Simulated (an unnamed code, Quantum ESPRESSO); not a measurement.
# 1T-SnSTe, 1 layer: simulated STM images, part 2 of 5

What would a tunnelling microscope show on 1T-SnSTe, 1 layer at either bias?

Quantum ESPRESSO 7.5; plane-wave DFT, PBE, GBRV ultrasoft pseudopotentials; geometry and cross-check by the unnamed code with PAW datasets.

So far. Step 2 (Relaxation with the unnamed code): The relaxation lowers the energy by 887 meV an atom.

## Step 3: Self-consistent run

The faces differ, yet the run goes without a dipole correction: the window maps sit close to the surface, but its vacuum levels are no clean work functions.

Level of this step: plane-wave DFT, PBE, GBRV ultrasoft pseudopotentials (Quantum ESPRESSO 7.5).

The input, scf.in:

```
&control
  prefix = 'scf'
  outdir = './out'
  pseudo_dir = './pseudo'
  calculation = 'scf'
  tprnfor = .true.
/
&system
  ibrav = 0
  nat = 3
  ntyp = 3
  ecutwfc = 40
  ecutrho = 200
  occupations = 'smearing'
  smearing = 'gaussian'
  degauss = 0.01
/
&electrons
  conv_thr = 1e-07
  mixing_beta = 0.4
  electron_maxstep = 120
  mixing_mode = 'local-TF'
/
ATOMIC_SPECIES
  Te  127.6000  te_pbe_v1.uspp.F.UPF
  Sn  118.7100  sn_pbe_v1.4.uspp.F.UPF
  S   32.0600  s_pbe_v1.4.uspp.F.UPF
CELL_PARAMETERS angstrom
  3.74227650000836 0.00000000000000 0.00000000000000
  -1.87113825000418 3.24090651699276 0.00000000000000
  0.00000000000000 0.00000000000000 18.43052284750000
ATOMIC_POSITIONS crystal
  Te  0.666666666667 0.333333333333 0.406911753278
  Sn  -0.000000000000 0.000000000000 0.515573562593
  S   0.333333333333 0.666666666667 0.594922450329
K_POINTS automatic
  12 12 1 0 0 0
```

On the command line:

```console
$ OMP_NUM_THREADS=1 mpirun -n 2 pw.x -nk 2 -in scf.in > scf.out
```

The program printed:

```text
Program PWSCF v.7.5 starts
[citation notice left out]

     Parallel version (MPI & OpenMP), running on       2 processor cores
     Number of MPI processes:                 2
     Threads/MPI process:                     1

     MPI processes distributed on     1 nodes
[...]
Current dimensions of program PWSCF are:
     Max number of different atomic species (ntypx) = 10
     Max number of k-points (npk) =  40000
     Max angular momentum in pseudopotentials (lmaxx) =  4
     Message from routine setup:
     using ibrav=0 with symmetry is DISCOURAGED, use correct ibrav instead

     K-points division:     npool     =       2
     Subspace diagonalization in iterative solution of the eigenvalue problem:
     a serial algorithm will be used

     G-vector sticks info
     --------------------
     sticks:   dense  smooth     PW     G-vecs:    dense   smooth      PW
     Sum         685     559    163                71965    51603    8447

     Using Slab Decomposition

     bravais-lattice index     =            0
     lattice parameter (alat)  =       7.0719  a.u.
     unit-cell volume          =    1508.4698 (a.u.)^3
     number of atoms/cell      =            3
     number of atomic types    =            3
     number of electrons       =        26.00
     number of Kohn-Sham states=           17
     kinetic-energy cutoff     =      40.0000  Ry
     charge density cutoff     =     200.0000  Ry
     scf convergence threshold =      1.0E-07
     mixing beta               =       0.4000
     number of iterations used =            8  local-TF  mixing
     Exchange-correlation=  SLA  PW   PBX  PBC
                           (   1   4   3   4   0   0   0)

     celldm(1)=   7.071878  celldm(2)=   0.000000  celldm(3)=   0.000000
     celldm(4)=   0.000000  celldm(5)=   0.000000  celldm(6)=   0.000000

     crystal axes: (cart. coord. in units of alat)
               a(1) = (   1.000000   0.000000   0.000000 )
               a(2) = (  -0.500000   0.866025   0.000000 )
               a(3) = (   0.000000   0.000000   4.924950 )

     reciprocal axes: (cart. coord. in units 2 pi/alat)
               b(1) = (  1.000000  0.577350 -0.000000 )
               b(2) = (  0.000000  1.154701  0.000000 )
               b(3) = (  0.000000 -0.000000  0.203048 )

     PseudoPot. # 1 for Te read from file:
     ./pseudo/te_pbe_v1.uspp.F.UPF
     Pseudo is Ultrasoft + core correction, Zval =  6.0
     Generated by new atomic code, or converted to UPF format
     Using radial grid of  891 points,  5 beta functions with:
                l(1) =   0
                l(2) =   0
                l(3) =   1
                l(4) =   1
                l(5) =   2
     Q(r) pseudized with  6 coefficients,  rinner =    1.800   1.800   1.800
                                                       1.800   1.800

     PseudoPot. # 2 for Sn read from file:
     ./pseudo/sn_pbe_v1.4.uspp.F.UPF
     Pseudo is Ultrasoft + core correction, Zval = 14.0
     Generated by new atomic code, or converted to UPF format
     Using radial grid of  891 points,  6 beta functions with:
                l(1) =   0
                l(2) =   0
                l(3) =   1
                l(4) =   1
                l(5) =   2
                l(6) =   2
     Q(r) pseudized with  8 coefficients,  rinner =    1.350   1.350   1.350
                                                       1.350   1.350

     PseudoPot. # 3 for S  read from file:
     ./pseudo/s_pbe_v1.4.uspp.F.UPF
     Pseudo is Ultrasoft + core correction, Zval =  6.0
     Generated by new atomic code, or converted to UPF format
     Using radial grid of  907 points,  6 beta functions with:
                l(1) =   0
                l(2) =   0
                l(3) =   1
                l(4) =   1
                l(5) =   2
                l(6) =   2
     Q(r) pseudized with  8 coefficients,  rinner =    1.300   1.300   1.300
                                                       1.300   1.300

     atomic species   valence    mass     pseudopotential
     Te                6.00   127.60000     Te( 1.00)
     Sn               14.00   118.71000     Sn( 1.00)
     S                 6.00    32.06000     S ( 1.00)

      6 Sym. Ops. (no inversion) found

   Cartesian axes

     site n.     atom                  positions (alat units)
         1        Te     tau(   1) = (   0.5000000   0.2886751   2.0040198  )
         2        Sn     tau(   2) = (   0.0000000   0.0000000   2.5391738  )
         3        S      tau(   3) = (  -0.0000000   0.5773503   2.9299630  )

     number of k points=    19  Gaussian smearing, width (Ry)=  0.0100
                       cart. coord. in units 2pi/alat
        k(    1) = (   0.0000000   0.0000000   0.0000000), wk =   0.0138889
        k(    2) = (   0.0000000   0.0962250   0.0000000), wk =   0.0833333
        k(    3) = (   0.0000000   0.1924501   0.0000000), wk =   0.0833333
        k(    4) = (   0.0000000   0.2886751   0.0000000), wk =   0.0833333
        k(    5) = (   0.0000000   0.3849002   0.0000000), wk =   0.0833333
        k(    6) = (   0.0000000   0.4811252   0.0000000), wk =   0.0833333
        k(    7) = (   0.0000000  -0.5773503   0.0000000), wk =   0.0416667
        k(    8) = (   0.0833333   0.1443376   0.0000000), wk =   0.0833333
        k(    9) = (   0.0833333   0.2405626   0.0000000), wk =   0.1666667
        k(   10) = (   0.0833333   0.3367877   0.0000000), wk =   0.1666667
[...]
k(   19) = (   0.3333333   0.5773503   0.0000000), wk =   0.0277778

     Dense  grid:    71965 G-vectors     FFT dimensions: (  32,  32, 160)

     Smooth grid:    51603 G-vectors     FFT dimensions: (  30,  30, 144)

     Initial potential from superposition of free atoms

     starting charge      24.9997, renormalised to      26.0000

     negative rho (up, down):  1.497E-04 0.000E+00
     Starting wfcs are   17 randomized atomic wfcs

     Self-consistent Calculation

     iteration #  1     ecut=    40.00 Ry     beta= 0.40
     Davidson diagonalization with overlap
     ethr =  1.00E-02,  avg # of iterations =  3.0

     negative rho (up, down):  7.712E-06 0.000E+00

     total energy              =    -209.94691952 Ry
     estimated scf accuracy    <       0.50411384 Ry

     iteration #  2     ecut=    40.00 Ry     beta= 0.40
[...]
negative rho (up, down):  4.728E-04 0.000E+00

[...]
total energy              =    -209.80371881 Ry
     estimated scf accuracy    <       0.27731810 Ry

     iteration #  3     ecut=    40.00 Ry     beta= 0.40
[...]
negative rho (up, down):  8.647E-04 0.000E+00

[...]
total energy              =    -209.86190984 Ry
     estimated scf accuracy    <       0.00992502 Ry

     iteration #  4     ecut=    40.00 Ry     beta= 0.40
[...]
negative rho (up, down):  1.247E-03 0.000E+00

[...]
total energy              =    -209.86217757 Ry
     estimated scf accuracy    <       0.00492495 Ry

     iteration #  5     ecut=    40.00 Ry     beta= 0.40
[...]
negative rho (up, down):  1.187E-03 0.000E+00

[...]
total energy              =    -209.86189151 Ry
     estimated scf accuracy    <       0.00302246 Ry

     iteration #  6     ecut=    40.00 Ry     beta= 0.40
[...]
negative rho (up, down):  4.679E-04 0.000E+00

[...]
total energy              =    -209.86156285 Ry
     estimated scf accuracy    <       0.00167290 Ry

     iteration #  7     ecut=    40.00 Ry     beta= 0.40
[...]
negative rho (up, down):  2.149E-05 0.000E+00

[...]
total energy              =    -209.86202827 Ry
     estimated scf accuracy    <       0.00021765 Ry

     iteration #  8     ecut=    40.00 Ry     beta= 0.40
[...]
total energy              =    -209.86192211 Ry
     estimated scf accuracy    <       0.00030506 Ry

     iteration #  9     ecut=    40.00 Ry     beta= 0.40
[...]
total energy              =    -209.86195842 Ry
     estimated scf accuracy    <       0.00005321 Ry

     iteration # 10     ecut=    40.00 Ry     beta= 0.40
[...]
negative rho (up, down):  1.153E-04 0.000E+00

[...]
total energy              =    -209.86196122 Ry
     estimated scf accuracy    <       0.00003283 Ry

     iteration # 11     ecut=    40.00 Ry     beta= 0.40
[...]
negative rho (up, down):  5.309E-05 0.000E+00

[...]
total energy              =    -209.86196612 Ry
     estimated scf accuracy    <       0.00000364 Ry

     iteration # 12     ecut=    40.00 Ry     beta= 0.40
[...]
negative rho (up, down):  1.238E-06 0.000E+00

[...]
total energy              =    -209.86196941 Ry
     estimated scf accuracy    <       0.00000162 Ry

     iteration # 13     ecut=    40.00 Ry     beta= 0.40
[...]
negative rho (up, down):  4.937E-05 0.000E+00

[...]
total energy              =    -209.86197015 Ry
     estimated scf accuracy    <       0.00000083 Ry

     iteration # 14     ecut=    40.00 Ry     beta= 0.40
[...]
negative rho (up, down):  4.431E-05 0.000E+00

[...]
End of self-consistent calculation

          k = 0.0000 0.0000 0.0000 (  6401 PWs)   bands (ev):

   -22.3647 -22.3647 -22.3210 -22.3052 -22.3052 -14.5685 -12.5767  -7.1345
    -2.9921  -2.2989  -2.2989   0.1868   0.1868   0.2076   2.7691   3.4961
     3.4961

          k = 0.0000 0.0962 0.0000 (  6389 PWs)   bands (ev):

   -22.3669 -22.3611 -22.3187 -22.3077 -22.3054 -14.4993 -12.5050  -7.1148
    -2.9580  -2.7447  -2.4010  -0.5477   0.0630   0.5679   2.9868   3.3107
     3.6495

          k = 0.0000 0.1925 0.0000 (  6414 PWs)   bands (ev):

   -22.3737 -22.3516 -22.3161 -22.3100 -22.3056 -14.2983 -12.2980  -7.0927
    -3.6528  -2.8323  -2.6604  -1.7513  -0.2266   0.8256   2.6193   3.7935
     3.9589

          k = 0.0000 0.2887 0.0000 (  6426 PWs)   bands (ev):

   -22.3844 -22.3402 -22.3236 -22.3042 -22.3008 -13.9890 -11.9820  -7.1924
    -4.4815  -3.0926  -2.9780  -2.4516  -0.5499   0.4342   2.5907   3.9989
     4.1671

          k = 0.0000 0.3849 0.0000 (  6440 PWs)   bands (ev):

   -22.3961 -22.3324 -22.3310 -22.2992 -22.2906 -13.6235 -11.6116  -7.5429
    -5.0996  -3.7518  -3.2631  -2.3570  -0.8221  -0.2054   2.6562   3.6008
     4.1985

          k = 0.0000 0.4811 0.0000 (  6440 PWs)   bands (ev):

   -22.4052 -22.3361 -22.3294 -22.2927 -22.2830 -13.3022 -11.2864  -7.9906
    -5.5933  -3.9115  -3.4555  -2.3186  -0.9992  -0.6789   2.6634   3.2344
     3.9349

[...]
the Fermi energy is    -0.3702 ev

!    total energy              =    -209.86197029 Ry
     estimated scf accuracy    <       0.00000007 Ry
     smearing contrib. (-TS)   =      -0.00075155 Ry
     internal energy E=F+TS    =    -209.86121873 Ry

     The total energy is F=E-TS. E is the sum of the following terms:
     one-electron contribution =    -711.72703677 Ry
     hartree contribution      =     363.10109839 Ry
     xc contribution           =     -65.91953776 Ry
     ewald contribution        =     204.68425741 Ry

     convergence has been achieved in  14 iterations

     negative rho (up, down):  4.431E-05 0.000E+00

     Forces acting on atoms (cartesian axes, Ry/au):

     atom    1 type  1   force =     0.00000000    0.00000000    0.00041273
     atom    2 type  2   force =     0.00000000    0.00000000   -0.00035117
     atom    3 type  3   force =     0.00000000    0.00000000   -0.00006156

     Total force =     0.000545     Total SCF correction =     0.000456
     SCF correction compared to forces is large: reduce conv_thr to get better values

[...]
=------------------------------------------------------------------------------=
   JOB DONE.
=------------------------------------------------------------------------------=
```

This step gave:

| Property | Result |
| --- | --- |
| free energy | -2855.3176 eV |
| energy at zero smearing | -2855.3125 eV |
| Fermi energy | -0.3702 eV |

By routine:

```csv
routine,calls
PWSCF,1
electrons,1
c_bands,14
cegterg,140
h_psi,559
fftw,14584
vloc_psi,559
sum_band,14
newd,15
mix_rho,14
init_run,1
ffts,1628
hinit0,1
calbec,739
```

## Step 4: Electrostatic potential

The electrostatic potential (plot_num = 11) is written and averaged over planes.

The input, pot.in:

```
&inputpp
  prefix = 'scf'
  outdir = './out'
  filplot = 'pot.dat'
  plot_num = 11
/
```

On the command line:

```console
$ OMP_NUM_THREADS=1 mpirun -n 2 pp.x -in pot.in > pot.out
```

The program printed:

```text
[banner, memory and clock lines left out]
Program POST-PROC v.7.5 starts

          URL

     ./out/scf.save/

     IMPORTANT: XC functional enforced from input :
     Exchange-correlation= PBE
                           (   1   4   3   4   0   0   0)
     Any further DFT definition will be discarded
     Please, verify this is what you really want

     negative rho (up, down):  4.431E-05 0.000E+00

     Calling punch_plot, plot_num =  11
     Writing data to file  pot.dat
     Message from routine chdens:
     namelist plot not found or invalid, exiting
```

Read from the output:

| Property | Result |
| --- | --- |
| slope of the potential above | -0.05679 eV/Å |
| upper vacuum line continued to the top atoms, over the Fermi level | 5.286 eV |
| slope of the potential below | -0.05689 eV/Å |
| lower vacuum line continued to the bottom atoms, over the Fermi level | 4.436 eV |

Electrostatic potential energy of an electron; zero at the Fermi level. Table of potential energy, planar mean by z:

```csv
z (Å),"potential energy, planar mean (eV)"
0,4.86
1,4.81
2,4.75
3,4.69
4,4.63
5,4.53
6,3.67
7,9.69
8,8.88
9,-7.86
10,-8.65
11,-9.21
12,3.70
13,5.10
14,5.11
15,5.06
16,5.00
17,4.94
18,4.89
```

The vacuum slopes by 57 meV/Å, alike on both sides: the field of the images of an uncorrected polar slab, so these levels are no clean work functions.

## Step 5: Denser mesh at fixed density

An energy window needs more k-points and empty bands than the ground state, and tightly converged tails in the vacuum.

nscf.in, as its differences from the input of step 3:

```diff
@@ -1,7 +1,6 @@
 &control
-  prefix = 'scf'
+  prefix = 'nscf'
   outdir = './out'
   pseudo_dir = './pseudo'
-  calculation = 'scf'
-  tprnfor = .true.
+  calculation = 'nscf'
 /
@@ -16,5 +15,6 @@
   degauss = 0.01
+  nbnd = 20
 /
 &electrons
-  conv_thr = 1e-07
+  conv_thr = 1e-09
   mixing_beta = 0.4
@@ -22,2 +22,3 @@
   mixing_mode = 'local-TF'
+  diago_full_acc = .true.
 /
@@ -36,2 +37,2 @@
 K_POINTS automatic
-  12 12 1 0 0 0
+  18 18 1 0 0 0
```

On the command line:

```console
$ cp -r out/scf.save out/nscf.save
$ cp out/scf.xml out/nscf.xml
$ OMP_NUM_THREADS=1 mpirun -n 2 pw.x -nk 1 -in nscf.in > nscf.out
```

The program printed:

```text
[banner, memory and clock lines left out]
Program PWSCF v.7.5 starts
[citation notice left out]

[...]
Message from routine setup:
[...]
bravais-lattice index     =            0
     lattice parameter (alat)  =       7.0719  a.u.
     unit-cell volume          =    1508.4698 (a.u.)^3
     number of atoms/cell      =            3
     number of atomic types    =            3
     number of electrons       =        26.00
     number of Kohn-Sham states=           20
     kinetic-energy cutoff     =      40.0000  Ry
     charge density cutoff     =     200.0000  Ry
     Exchange-correlation=  SLA  PW   PBX  PBC
                           (   1   4   3   4   0   0   0)

[...]
PseudoPot. # 1 for Te read from file:
     ./pseudo/te_pbe_v1.uspp.F.UPF
     Pseudo is Ultrasoft + core correction, Zval =  6.0
     Generated by new atomic code, or converted to UPF format
     Using radial grid of  891 points,  5 beta functions with:
                l(1) =   0
                l(2) =   0
                l(3) =   1
                l(4) =   1
                l(5) =   2
     Q(r) pseudized with  6 coefficients,  rinner =    1.800   1.800   1.800
                                                       1.800   1.800

     PseudoPot. # 2 for Sn read from file:
     ./pseudo/sn_pbe_v1.4.uspp.F.UPF
     Pseudo is Ultrasoft + core correction, Zval = 14.0
     Generated by new atomic code, or converted to UPF format
     Using radial grid of  891 points,  6 beta functions with:
                l(1) =   0
                l(2) =   0
                l(3) =   1
                l(4) =   1
                l(5) =   2
                l(6) =   2
     Q(r) pseudized with  8 coefficients,  rinner =    1.350   1.350   1.350
                                                       1.350   1.350

     PseudoPot. # 3 for S  read from file:
     ./pseudo/s_pbe_v1.4.uspp.F.UPF
     Pseudo is Ultrasoft + core correction, Zval =  6.0
     Generated by new atomic code, or converted to UPF format
     Using radial grid of  907 points,  6 beta functions with:
                l(1) =   0
                l(2) =   0
                l(3) =   1
                l(4) =   1
                l(5) =   2
                l(6) =   2
     Q(r) pseudized with  8 coefficients,  rinner =    1.300   1.300   1.300
                                                       1.300   1.300

     atomic species   valence    mass     pseudopotential
     Te                6.00   127.60000     Te( 1.00)
     Sn               14.00   118.71000     Sn( 1.00)
     S                 6.00    32.06000     S ( 1.00)

      6 Sym. Ops. (no inversion) found

[...]
number of k points=    37  Gaussian smearing, width (Ry)=  0.0100
[...]
Dense  grid:    71965 G-vectors     FFT dimensions: (  32,  32, 160)

     Smooth grid:    51603 G-vectors     FFT dimensions: (  30,  30, 144)

     The potential is recalculated from file :
     ./out/nscf.save/charge-density

     negative rho (up, down):  4.431E-05 0.000E+00
     Starting wfcs are   17 randomized atomic wfcs +    3 random wfcs

     Band Structure Calculation
     Davidson diagonalization with overlap

     ethr =  3.85E-12,  avg # of iterations = 78.8

     End of band structure calculation

          k = 0.0000 0.0000 0.0000 (  6401 PWs)   bands (ev):

   -22.3616 -22.3616 -22.3179 -22.3021 -22.3021 -14.5656 -12.5745  -7.1325
    -2.9901  -2.2960  -2.2960   0.1889   0.1889   0.2102   2.7711   3.4985
     3.4985   3.9785   4.3063   5.0074

          k = 0.0000 0.0642 0.0000 (  6411 PWs)   bands (ev):

   -22.3626 -22.3600 -22.3169 -22.3032 -22.3022 -14.5347 -12.5425  -7.1230
    -2.9720  -2.5146  -2.3425  -0.2018   0.1316   0.4218   2.9413   3.3464
     3.5705   4.1119   4.3449   5.1151

[...]
the Fermi energy is    -0.3626 ev
     (compare with:    -0.3702 eV, computed in scf)

[...]
```

Numbers from this step:

* Fermi energy: -0.3626 eV

By routine:

```csv
routine,calls
PWSCF,1
electrons,1
c_bands,1
cegterg,163
h_psi,3114
vloc_psi,3114
fftw,62130
h_psi:calbec,3114
calbec,3114
add_vuspsi,3114
init_run,1
cdiaghg,2951
s_psi,3114
hinit0,1
```

[end of part 2 of 5]

[Logs are printed without paths, hosts, clocks, repeated set-up lines and the standing remarks that a program may print on its own settings, such as how far it seeks lower states.]

[Hosts, paths, dates, database ids (printed as entryN), source tags and the programs' standing remarks are cut or masked in the printed files.]

[Maps of the electrostatic potential energy from the unnamed code leave out the sawtooth potential of an applied field or a dipole correction, so their vacuum need not be flat; planar profiles and work functions include it.]
